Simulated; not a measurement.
# Moving the knobs of a GW run on HfS2 (1T monolayer)

A base run on HfS2 (1T monolayer), then changed inputs.

Main program and level: unnamed code; G0W0 on PBE, plane waves, PAW.

In doubt: GW ran without a cut-off Coulomb interaction for the vacuum (step 5), so the values of those runs are not to be relied on.

## Step 1: Starting point

The cell holds 3 atoms: 1 Hf and 2 S. Its edges and angles: a = 3.656 Å, b = 3.656 Å, c = 29.000 Å, α = 90.0°, β = 90.0°, γ = 120.0°. Vacuum lies along c.

The structure was relaxed with PBE. The runs that relaxed it are not among those shown. Spin-orbit coupling is left out unless a step names it. The default PAW set here is soft_2. Its files were made with PBE. The Coulomb interaction is cut off across the vacuum.

## Step 2: The base run: 6×6×1 mesh, 408 empty bands, screening to 66 eV

G0W0 replaces the xc potential by the self-energy, built once from these orbitals. Only a window of levels is corrected, while the sums run over the empty bands that the input names.

Input file input.yaml:

```yaml
crystal:
  lattice:
    - [3.6556486985, 0.0, 0.0]
    - [-1.8278243492, 3.1658846402, 0.0]
    - [0.0, 0.0, 29.0]
  atoms:
    - { symbol: Hf, position: [0.0, 0.0, 0.5] }
    - { symbol: S, position: [0.3333333333, 0.6666666667, 0.549798938] }
    - { symbol: S, position: [0.6666666667, 0.3333333333, 0.450201062] }
  periodic: [true, true, false]
kpoints:
  mp_grid: { grid: [6, 6, 1] }
hamiltonian:
  xc: pbe
scf:
  occupations: { method: fixed }
gw:
  n_empty_bands: 408
  ecut_chi: 66.0
  qp_bands: [v2, c2]
  qp_kpoints: band_edges
  screening: { model: contour_deformation }
```

Command:

```console
$ dft run input.yaml --threads 3 --pin off --max-ram 92160MiB --backend cuda --events-out ev --progress --plain --runs-dir out --devices 1 --max-vram 13GiB  # rebuilt from the run's record
```

Numbers of over 12 decimals in the logs are rounded to 6 here.

What it wrote:

```text
GPUs: using 1 of 1 available (devices: 1).
Engine: dft, x86_64-unknown-linux-gnu
Pseudopotentials: kind: paw
Pseudopotential: Hf, paw, valence charge 26, recommended cutoff 420 eV (normal), Hf.paw
Pseudopotential: S, paw, valence charge 6, recommended cutoff 420 eV (normal), S.paw
Functional definition: PBE
  parameter kappa = 0.804
  parameter beta = 0.066725
  exchange = pbe_x(kappa = kappa, mu = beta*pi^2/3)
  correlation = pbe_c(beta = beta)
device memory: the entry about to start is reckoned to put 2.5 GiB on a device that reports 24.7 GiB free (of which the cap on the GPU budget leaves the run 13.0 GiB)
GPU FFT provider: cuFFT
GPU libraries: cuBLAS 13.8.2, cuFFT 12.4.0, cuSOLVER 12.3.4
Crystal: 3 atoms, lattice volume = 335.627 Å³
Basis set: ecut = 420 eV, 6433 PW (Γ)
Bands: 23, of which v1, the nominal top of the filled ones, is band 19 counted from 1 (18 counted from 0)
Symmetry: 12 space group operations
Space group: P-3m1 (ITA 164), of the structure as read, at distance tolerance 6.9e-5 Å
k-points: 7 of 36
Non-local potential: Hf, projectors of the file, l = 0: 3, l = 1: 2, l = 2: 2, l = 3: 3
Non-local potential: S, projectors of the file, l = 0: 2, l = 1: 2, l = 2: 2
PAW form: soft (Blöchl's): semilocal exchange-correlation on the pseudo side does not see the compensation charge
PAW one-centre angular grid: Hf, 590 points (default); XC on 64 Gauss nodes
PAW one-centre angular grid: S, 110 points (default); XC on 64 Gauss nodes
Initial density: superposition of atomic densities (neutral atoms: chi_scale 0, normalization atom), corrected by the library's trained network
Initial wavefunctions: pseudopotential atomic-orbital guess
GPU buffer pool allocated for 125000 grid points (all kernels)
GPU transforms: local potential and band sums: pruned to the plane-wave sphere, on 25×25×200
Functional: x = pbe(κ = 0.804, μ = 0.219515), c = pbe(β = 0.066725)
SCF iter   1: F=—  HF=-17530.193916 eV  |F-HF|=—  |Δ(HF+E_count)|=         —  Δρ=6.61e-4  dr2=1.94e-3  ethr=1.77e-3  ⟨swp⟩=7.3  Hψ=883  notcnv=0  defer=13
preconditioner: auto → none  [insulator: Δε(μ)=1.304 eV  Ē_g=11.678 eV  n_scr=16 (ndim 8)  ℏωp=11.1 eV  f_vac=0.779  ε∞_Penn≈1.9]
SCF iter   2: F=—  HF=-17530.194918 eV  |F-HF|=—  |Δ(HF+E_count)|=   1.00e-3  Δρ=4.45e-4  dr2=1.22e-3  ethr=5.11e-6  ⟨swp⟩=4.0  Hψ=546  notcnv=0  defer=14
SCF iter   3: F=—  HF=-17530.195013 eV  |F-HF|=—  |Δ(HF+E_count)|=   9.44e-5  Δρ=2.40e-4  dr2=2.93e-4  ethr=3.22e-6  ⟨swp⟩=2.6  Hψ=225  notcnv=0  defer=14
SCF iter   4: F=—  HF=-17530.195262 eV  |F-HF|=—  |Δ(HF+E_count)|=   2.50e-4  Δρ=1.16e-4  dr2=4.15e-5  ethr=7.71e-7  ⟨swp⟩=3.3  Hψ=291  notcnv=0  defer=13
[...]
NSCF: frozen V_eff on 7 k-points
[...]
device memory: the entry about to start is reckoned to put 5.3 GiB on a device that reports 26.5 GiB free (of which the cap on the GPU budget leaves the run 13.0 GiB)
NSCF: frozen V_eff on 7 k-points
G₀W₀ screening: q 1/7
[... further progress lines ...]
SCF converged after 6 iterations
Free energy (F): -17530.195467 eV
Harris-Foulkes:  -17530.195466 eV  (|F-HF|=1.11e-6)
Internal energy: -17530.195467 eV  (E = F + TS)
E sigma→0 (E₀):  -17530.195467 eV
Fermi energy:    -6.409423 eV
--- Per-component energies (eV) ---
  E_band       = -791.759961
  E_kinetic    = 632.966369
  E_local      = -75877.912812  (includes V_loc(G=0)·N_el)
  E_nonlocal   = -1187.034018
  E_hartree    = 37332.263905
  E_xc         = -493.533891
  E_vxc        = -440.001577  (∫ρ·V_xc dr)
  E_paw        = -8127.165377  (= ΣΔE_a)
  E_vpaw       = 1415.671842  (= ΣTr[D̂ρ^β])
  E_aug_tail   = 0.000002  (compensation charges beyond the density's cutoff)
  E_ewald      = 30190.220354
  E_smearing   = -0.000000  (= −TS)
  E_closure    = 0.000000  (closes the sum)
  Σ components = -17530.195467   (vs F -17530.195467, Δ=0.00e0)
--- Band table (eV; the first three rows and the last of 7) ---
  k-point 0: bands = [... 15 lower, -9.0121, -7.2255, -6.4094, -6.4094, -4.3417, -4.3417, -3.5886, -1.0929]
  k-point 1: bands = [... 15 lower, -8.8660, -7.8821, -6.9791, -6.8446, -4.4567, -3.5875, -3.0738, -1.5258]
  k-point 2: bands = [... 15 lower, -8.8470, -8.7319, -7.4414, -7.2299, -4.9239, -2.7058, -2.4550, -0.7297]
  k-point 6: bands = [... 15 lower, -9.7712, -8.2088, -8.2088, -8.1409, -3.6396, -2.7853, -2.7853, -0.5120]
--- G₀W₀: contour deformation, 7 samples at zero and on the imaginary axis and 2 off it, 36 q-points, 408 empty bands' worth ---
  eigenvalues of the whole cell's RPA ε∞ on this k-mesh (on a slab, of 1 + 4πα/V) = 1.1547, 3.0385, 3.0385; static W/v taken at q = 0 is 0.534969
  gw.qp_kpoints: band_edges: 7 of 7 stored k-points solved, in 1 pass; an edge of the gap read off the rows below is read off those points alone
    ik  band        ε_KS         Σx   Σc(E_QP)       V_xc       Z   E_QP_lin       E_QP  E_QP is
     0    18     -6.4094   -18.5829     1.8340   -16.2665  0.7307    -6.8990    -6.8918  root
     0    19     -6.4094   -18.5829     1.8340   -16.2665  0.7307    -6.8990    -6.8918  root
     0    20     -4.3417   -10.7056    -4.3605   -15.8582  0.7352    -3.5256    -3.5496  root
     0    21     -4.3417   -10.7056    -4.3605   -15.8582  0.7352    -3.5256    -3.5496  root
     1    18     -6.9791   -18.0941     1.7983   -15.7912  0.7260    -7.4921    -7.4836  root
     1    19     -6.8446   -17.8521     2.1619   -15.1237  0.7192    -7.4229    -7.4111  root
     1    20     -4.4567   -10.3685    -4.1380   -15.2541  0.7366    -3.6884    -3.7091  root
     1    21     -3.5875   -11.1632    -4.5160   -16.4701  0.7193    -2.7709    -2.7966  root
[...]
6    18     -8.2088   -18.3240     2.6635   -15.1210  0.6805    -8.7620    -8.7483  root
     6    19     -8.1409   -18.0895     2.7530   -14.6820  0.7018    -8.8154    -8.7954  root
     6    20     -3.6396   -10.2412    -4.7460   -15.7625  0.7269    -2.8403    -2.8643  root
     6    21     -2.7853   -10.9791    -4.8316   -16.6104  0.7034    -1.9609    -1.9856  root
```

It took 42 s on 1 × NVIDIA H100 80GB HBM3 (shared by 6 runs) with 3 threads of AMD EPYC 7R13 (Zen 3), shared host; peak memory 1.8 GiB.

Numbers from this step:

* bands summed: 427
* plane waves in the screening matrix: 429
* q-points in the mesh: 36
* G0W0 gap on the mesh: 2.484 eV
* k of the valence top: 0, 0, 0
* k of the conduction bottom: 0, -0.5, 0
* starting gap on the mesh: 1.315 eV
* Z at the valence top: 0.7307
* Z at the conduction bottom: 0.7401
* least direct G0W0 gap on the computed points: 3.342 eV

The gap on the mesh goes from 1.32 eV to 2.48 eV, a correction of +1.17 eV. Between the two edge states, bare exchange in place of the xc potential would open the gap by 6.66 eV, and correlation takes back 5.49 eV.

## Step 3: Variant: frequency model

Edit input.yaml of step 2 so:

```diff
@@ -21,2 +21,2 @@
   qp_kpoints: band_edges
-  screening: { model: contour_deformation }
+  screening: { model: godby_needs }
```

What it wrote:

```text
GPUs: using 1 of 1 available (devices: 1).
[...]
GPU FFT provider: cuFFT
GPU libraries: cuBLAS 13.8.2, cuFFT 12.4.0, cuSOLVER 12.3.4
Crystal: 3 atoms, lattice volume = 335.627 Å³
Basis set: ecut = 420 eV, 6433 PW (Γ)
Bands: 23, of which v1, the nominal top of the filled ones, is band 19 counted from 1 (18 counted from 0)
[... 1 set-up line as in the run before ...]
[...]
k-points: 7 of 36
[...]
GPU buffer pool allocated for 125000 grid points (all kernels)
[...]
SCF iter   1: F=—  HF=-17530.193916 eV  |F-HF|=—  |Δ(HF+E_count)|=         —  Δρ=6.61e-4  dr2=1.94e-3  ethr=1.77e-3  ⟨swp⟩=7.3  Hψ=883  notcnv=0  defer=13
[...]
SCF iter   6: F=-17530.195467 eV  HF=-17530.195466 eV  |F-HF|=1.11e-6  |Δ(HF+E_count)|=   2.63e-5  Δρ=6.93e-6  dr2=8.14e-8  ethr=2.63e-10  ⟨swp⟩=14.3  Hψ=1111  notcnv=0
SCF 1 converged in 6 iterations: F = -17530.195467 eV  dr2 = 8.14e-8
[...]
0    18     -6.4094   -18.5829     1.8079   -16.2665  0.7805    -6.9198    -6.9180  root
     0    19     -6.4094   -18.5829     1.8079   -16.2665  0.7805    -6.9198    -6.9180  root
     0    20     -4.3417   -10.7056    -4.3571   -15.8582  0.7982    -3.5417    -3.5463  root
     0    21     -4.3417   -10.7056    -4.3571   -15.8582  0.7982    -3.5417    -3.5463  root
     1    18     -6.9791   -18.0941     1.7394   -15.7912  0.7807    -7.5448    -7.5426  root
     1    19     -6.8446   -17.8521     2.1030   -15.1237  0.7784    -7.4734    -7.4700  root
     1    20     -4.4567   -10.3685    -4.1392   -15.2541  0.7981    -3.7057    -3.7104  root
     1    21     -3.5875   -11.1632    -4.4584   -16.4701  0.7963    -2.7294    -2.7390  root
[...]
6    18     -8.2088   -18.3240     2.5180   -15.1210  0.7713    -8.9005    -8.8937  root
     6    19     -8.1409   -18.0895     2.6277   -14.6820  0.7756    -8.9279    -8.9206  root
     6    20     -3.6396   -10.2412    -4.7201   -15.7625  0.7975    -2.8324    -2.8384  root
     6    21     -2.7853   -10.9791    -4.7266   -16.6104  0.7881    -1.8698    -1.8805  root
[key lines of the parts left out:]
SCF converged after 6 iterations
Free energy (F): -17530.195467 eV
Fermi energy:    -6.409423 eV
```

Run time: 27 s. Hardware: 1 × NVIDIA H100 80GB HBM3 (shared by 6 runs) with 3 threads; peak memory 2.1 GiB.

The G0W0 gap on the mesh is 2.493 eV.

Against the base:

```csv
setting,base,variant
frequency model,contour deformation,plasmon pole
```

```csv
quantity,variant,base
starting gap on the mesh,1.315,1.315
G0W0 gap on the mesh,2.493,2.484
least direct G0W0 gap on the computed points,3.372,3.342
Z at the valence top,0.780,0.731
Z at the conduction bottom,0.798,0.740
```

## Step 4: Variant: taller cell

The cell differs from the one that the last finished run ended in (c 29.000 → 41.000 Å).

Input file input.yaml:

```yaml
crystal:
  lattice:
    - [3.6556486985, 0.0, 0.0]
    - [-1.8278243492, 3.1658846402, 0.0]
    - [0.0, 0.0, 41.0]
  atoms:
    - { symbol: Hf, position: [0.0, 0.0, 0.5] }
    - { symbol: S, position: [0.3333333333, 0.6666666667, 0.5352236391] }
    - { symbol: S, position: [0.6666666667, 0.3333333333, 0.4647763609] }
  periodic: [true, true, false]
kpoints:
  mp_grid: { grid: [6, 6, 1] }
hamiltonian:
  xc: pbe
scf:
  occupations: { method: fixed }
gw:
  n_empty_bands: 577
  ecut_chi: 66.0
  qp_bands: [v2, c2]
  qp_kpoints: band_edges
  screening: { model: contour_deformation }
```

What it wrote:

```text
GPUs: using 1 of 1 available (devices: 1).
[...]
GPU FFT provider: cuFFT
GPU libraries: cuBLAS 13.8.2, cuFFT 12.4.0, cuSOLVER 12.3.4
Crystal: 3 atoms, lattice volume = 474.508 Å³
Basis set: ecut = 420 eV, 9125 PW (Γ)
Bands: 23, of which v1, the nominal top of the filled ones, is band 19 counted from 1 (18 counted from 0)
[... 1 set-up line as in the run before ...]
[...]
k-points: 7 of 36
[...]
GPU buffer pool allocated for 180000 grid points (all kernels)
[...]
SCF iter   1: F=—  HF=-17530.193971 eV  |F-HF|=—  |Δ(HF+E_count)|=         —  Δρ=5.53e-4  dr2=1.85e-3  ethr=1.77e-3  ⟨swp⟩=6.9  Hψ=865  notcnv=0  defer=12
[...]
SCF iter   6: F=-17530.195516 eV  HF=-17530.195516 eV  |F-HF|=1.05e-8  |Δ(HF+E_count)|=   1.89e-7  Δρ=4.54e-6  dr2=7.86e-8  ethr=2.63e-10  ⟨swp⟩=15.6  Hψ=1082  notcnv=0
SCF 1 converged in 6 iterations: F = -17530.195516 eV  dr2 = 7.86e-8
[...]
0    18     -6.4095   -18.5829     1.8322   -16.2665  0.7307    -6.9009    -6.8936  root
     0    19     -6.4095   -18.5829     1.8322   -16.2665  0.7307    -6.9009    -6.8936  root
     0    20     -4.3418   -10.7056    -4.3627   -15.8583  0.7351    -3.5280    -3.5519  root
     0    21     -4.3418   -10.7056    -4.3627   -15.8583  0.7351    -3.5280    -3.5519  root
     1    18     -6.9792   -18.0941     1.7965   -15.7912  0.7260    -7.4941    -7.4855  root
     1    19     -6.8446   -17.8521     2.1606   -15.1237  0.7191    -7.4243    -7.4124  root
     1    20     -4.4568   -10.3686    -4.1399   -15.2541  0.7366    -3.6906    -3.7112  root
     1    21     -3.5876   -11.1633    -4.5182   -16.4702  0.7193    -2.7733    -2.7989  root
[...]
6    18     -8.2088   -18.3240     2.6621   -15.1211  0.6806    -8.7636    -8.7496  root
     6    19     -8.1409   -18.0896     2.7515   -14.6820  0.7018    -8.8170    -8.7969  root
     6    20     -3.6397   -10.2413    -4.7477   -15.7625  0.7269    -2.8423    -2.8661  root
     6    21     -2.7854   -10.9792    -4.8339   -16.6105  0.7035    -1.9633    -1.9880  root
[key lines of the parts left out:]
SCF converged after 6 iterations
Free energy (F): -17530.195516 eV
Fermi energy:    -6.409471 eV
```

It took 41 s on 1 × NVIDIA H100 80GB HBM3 (shared by 6 runs) with 3 threads; peak memory 2.4 GiB.

The G0W0 gap on the mesh is 2.484 eV.

Against the base:

```csv
setting,base,variant
empty bands,408,577
cell height (Å),29.0,41.0
```

```csv
quantity,variant,base
starting gap on the mesh,1.315,1.315
G0W0 gap on the mesh,2.484,2.484
least direct G0W0 gap on the computed points,3.342,3.342
Z at the valence top,0.731,0.731
Z at the conduction bottom,0.740,0.740
```

## Step 5: Variant: repeated sheets, Coulomb interaction not cut

The cell differs from the one that the last finished run ended in (c 41.000 → 18.900 Å).

Input file input.yaml:

```yaml
crystal:
  lattice:
    - [3.6556486985, 0.0, 0.0]
    - [-1.8278243492, 3.1658846402, 0.0]
    - [0.0, 0.0, 18.9]
  atoms:
    - { symbol: Hf, position: [0.0, 0.0, 0.5] }
    - { symbol: S, position: [0.3333333333, 0.6666666667, 0.5764110689] }
    - { symbol: S, position: [0.6666666667, 0.3333333333, 0.4235889311] }
  periodic: [true, true, true]
kpoints:
  mp_grid: { grid: [6, 6, 1] }
hamiltonian:
  xc: pbe
scf:
  occupations: { method: fixed }
gw:
  n_empty_bands: 266
  ecut_chi: 66.0
  qp_bands: [v2, c2]
  qp_kpoints: band_edges
  screening: { model: contour_deformation }
```

What it wrote:

```text
GPUs: using 1 of 1 available (devices: 1).
[...]
GPU FFT provider: cuFFT
GPU libraries: cuBLAS 13.8.2, cuFFT 12.4.0, cuSOLVER 12.3.4
Crystal: 3 atoms, lattice volume = 218.737 Å³
Basis set: ecut = 420 eV, 4203 PW (Γ)
Bands: 23, of which v1, the nominal top of the filled ones, is band 19 counted from 1 (18 counted from 0)
[... 1 set-up line as in the run before ...]
[...]
k-points: 7 of 36
[...]
GPU buffer pool allocated for 80000 grid points (all kernels)
[...]
SCF iter   1: F=—  HF=-17530.194747 eV  |F-HF|=—  |Δ(HF+E_count)|=         —  Δρ=8.39e-4  dr2=1.84e-3  ethr=1.77e-3  ⟨swp⟩=5.6  Hψ=716  notcnv=0  defer=10
[...]
SCF iter   7: F=-17530.195487 eV  HF=-17530.195487 eV  |F-HF|=7.31e-9  |Δ(HF+E_count)|=   2.33e-7  Δρ=1.62e-6  dr2=6.82e-9  ethr=2.63e-10  ⟨swp⟩=8.0  Hψ=622  notcnv=0
SCF 1 converged in 7 iterations: F = -17530.195487 eV  dr2 = 6.82e-9
[...]
0    18     -1.7149   -18.6030     1.9151   -16.2665  0.7302    -2.1414    -2.1362  root
     0    19     -1.7149   -18.6030     1.9151   -16.2665  0.7302    -2.1414    -2.1362  root
     0    20      0.3528   -10.7048    -4.3901   -15.8582  0.7348     1.1373     1.1161  root
     0    21      0.3528   -10.7048    -4.3901   -15.8582  0.7348     1.1373     1.1161  root
     1    18     -2.2846   -18.1107     1.8781   -15.7912  0.7256    -2.7321    -2.7260  root
     1    19     -2.1501   -17.8821     2.2461   -15.1237  0.7185    -2.6714    -2.6623  root
     1    20      0.2378   -10.3620    -4.1734   -15.2541  0.7362     0.9747     0.9565  root
     1    21      1.1070   -11.1582    -4.5480   -16.4701  0.7192     1.8942     1.8709  root
[...]
6    18     -3.5142   -18.3428     2.7378   -15.1211  0.6853    -4.0112    -3.9982  root
     6    19     -3.4463   -18.1047     2.8268   -14.6820  0.7013    -4.0578    -4.0422  root
     6    20      1.0549   -10.2390    -4.7750   -15.7625  0.7265     1.8249     1.8034  root
     6    21      1.9092   -10.9672    -4.8695   -16.6105  0.7069     2.7112     2.6830  root
[key lines of the parts left out:]
SCF converged after 7 iterations
Free energy (F): -17530.195487 eV
Fermi energy:    -1.714891 eV
```

It took 20 s on 1 × NVIDIA H100 80GB HBM3 (shared by 6 runs) with 3 threads; peak memory 1.3 GiB; 31 s of CPU time.

Against the base:

```csv
setting,base,variant
empty bands,408,266
cell height (Å),29.0,18.9
Coulomb cut-off,across the vacuum,none
```

```csv
quantity,variant,base
starting gap on the mesh,1.316,1.315
G0W0 gap on the mesh,2.395,2.484
least direct G0W0 gap on the computed points,3.252,3.342
Z at the valence top,0.730,0.731
Z at the conduction bottom,0.740,0.740
```

## Step 6: Results

```json
{
  "base": "2.48 eV, 42 s",
  "frequency model": "2.49 eV, 27 s",
  "taller cell": "2.48 eV, 41 s",
  "repeated sheets, Coulomb interaction not cut": "2.40 eV, 20 s"
}
```

What this shows: Frequency model: the gap moves by +0.01 eV. Taller cell: the gap moves by +0.0001 eV. The variant differs from the base in empty bands and cell height together, so the change can't be laid to one of them. Repeated sheets, Coulomb interaction not cut: the gap moves by −0.09 eV and the time by a factor of 0.47; such settings are too crude to quote. The variant differs from the base in empty bands, cell height and Coulomb cut-off together, so the change can't be laid to one of them. All runs here use a coarse mesh and modest cutoffs; they test settings and are not final values. The mesh in the plane is coarse for a sheet; gap and any exciton binding can still move on denser ones. The many-body steps are scalar-relativistic: spin-orbit coupling is not in them.

[Paths, hosts, dates, memory and timing lines, banners, echoed tables and standing remarks are left out of the program output.]

[Logs are printed without paths, hosts, clocks, repeated set-up lines and the standing remarks that a program may print on its own settings, such as how far it seeks lower states.]

[Runs of the session that timed out or met a known fault of the program may be left out.]

[Cells called generated may have been cut or substituted from an entry of the Crystallography Open Database or the Materials Project.]

[Hosts, paths, dates, database ids (printed as entryN), source tags and the programs' standing remarks are cut or masked in the printed files.]
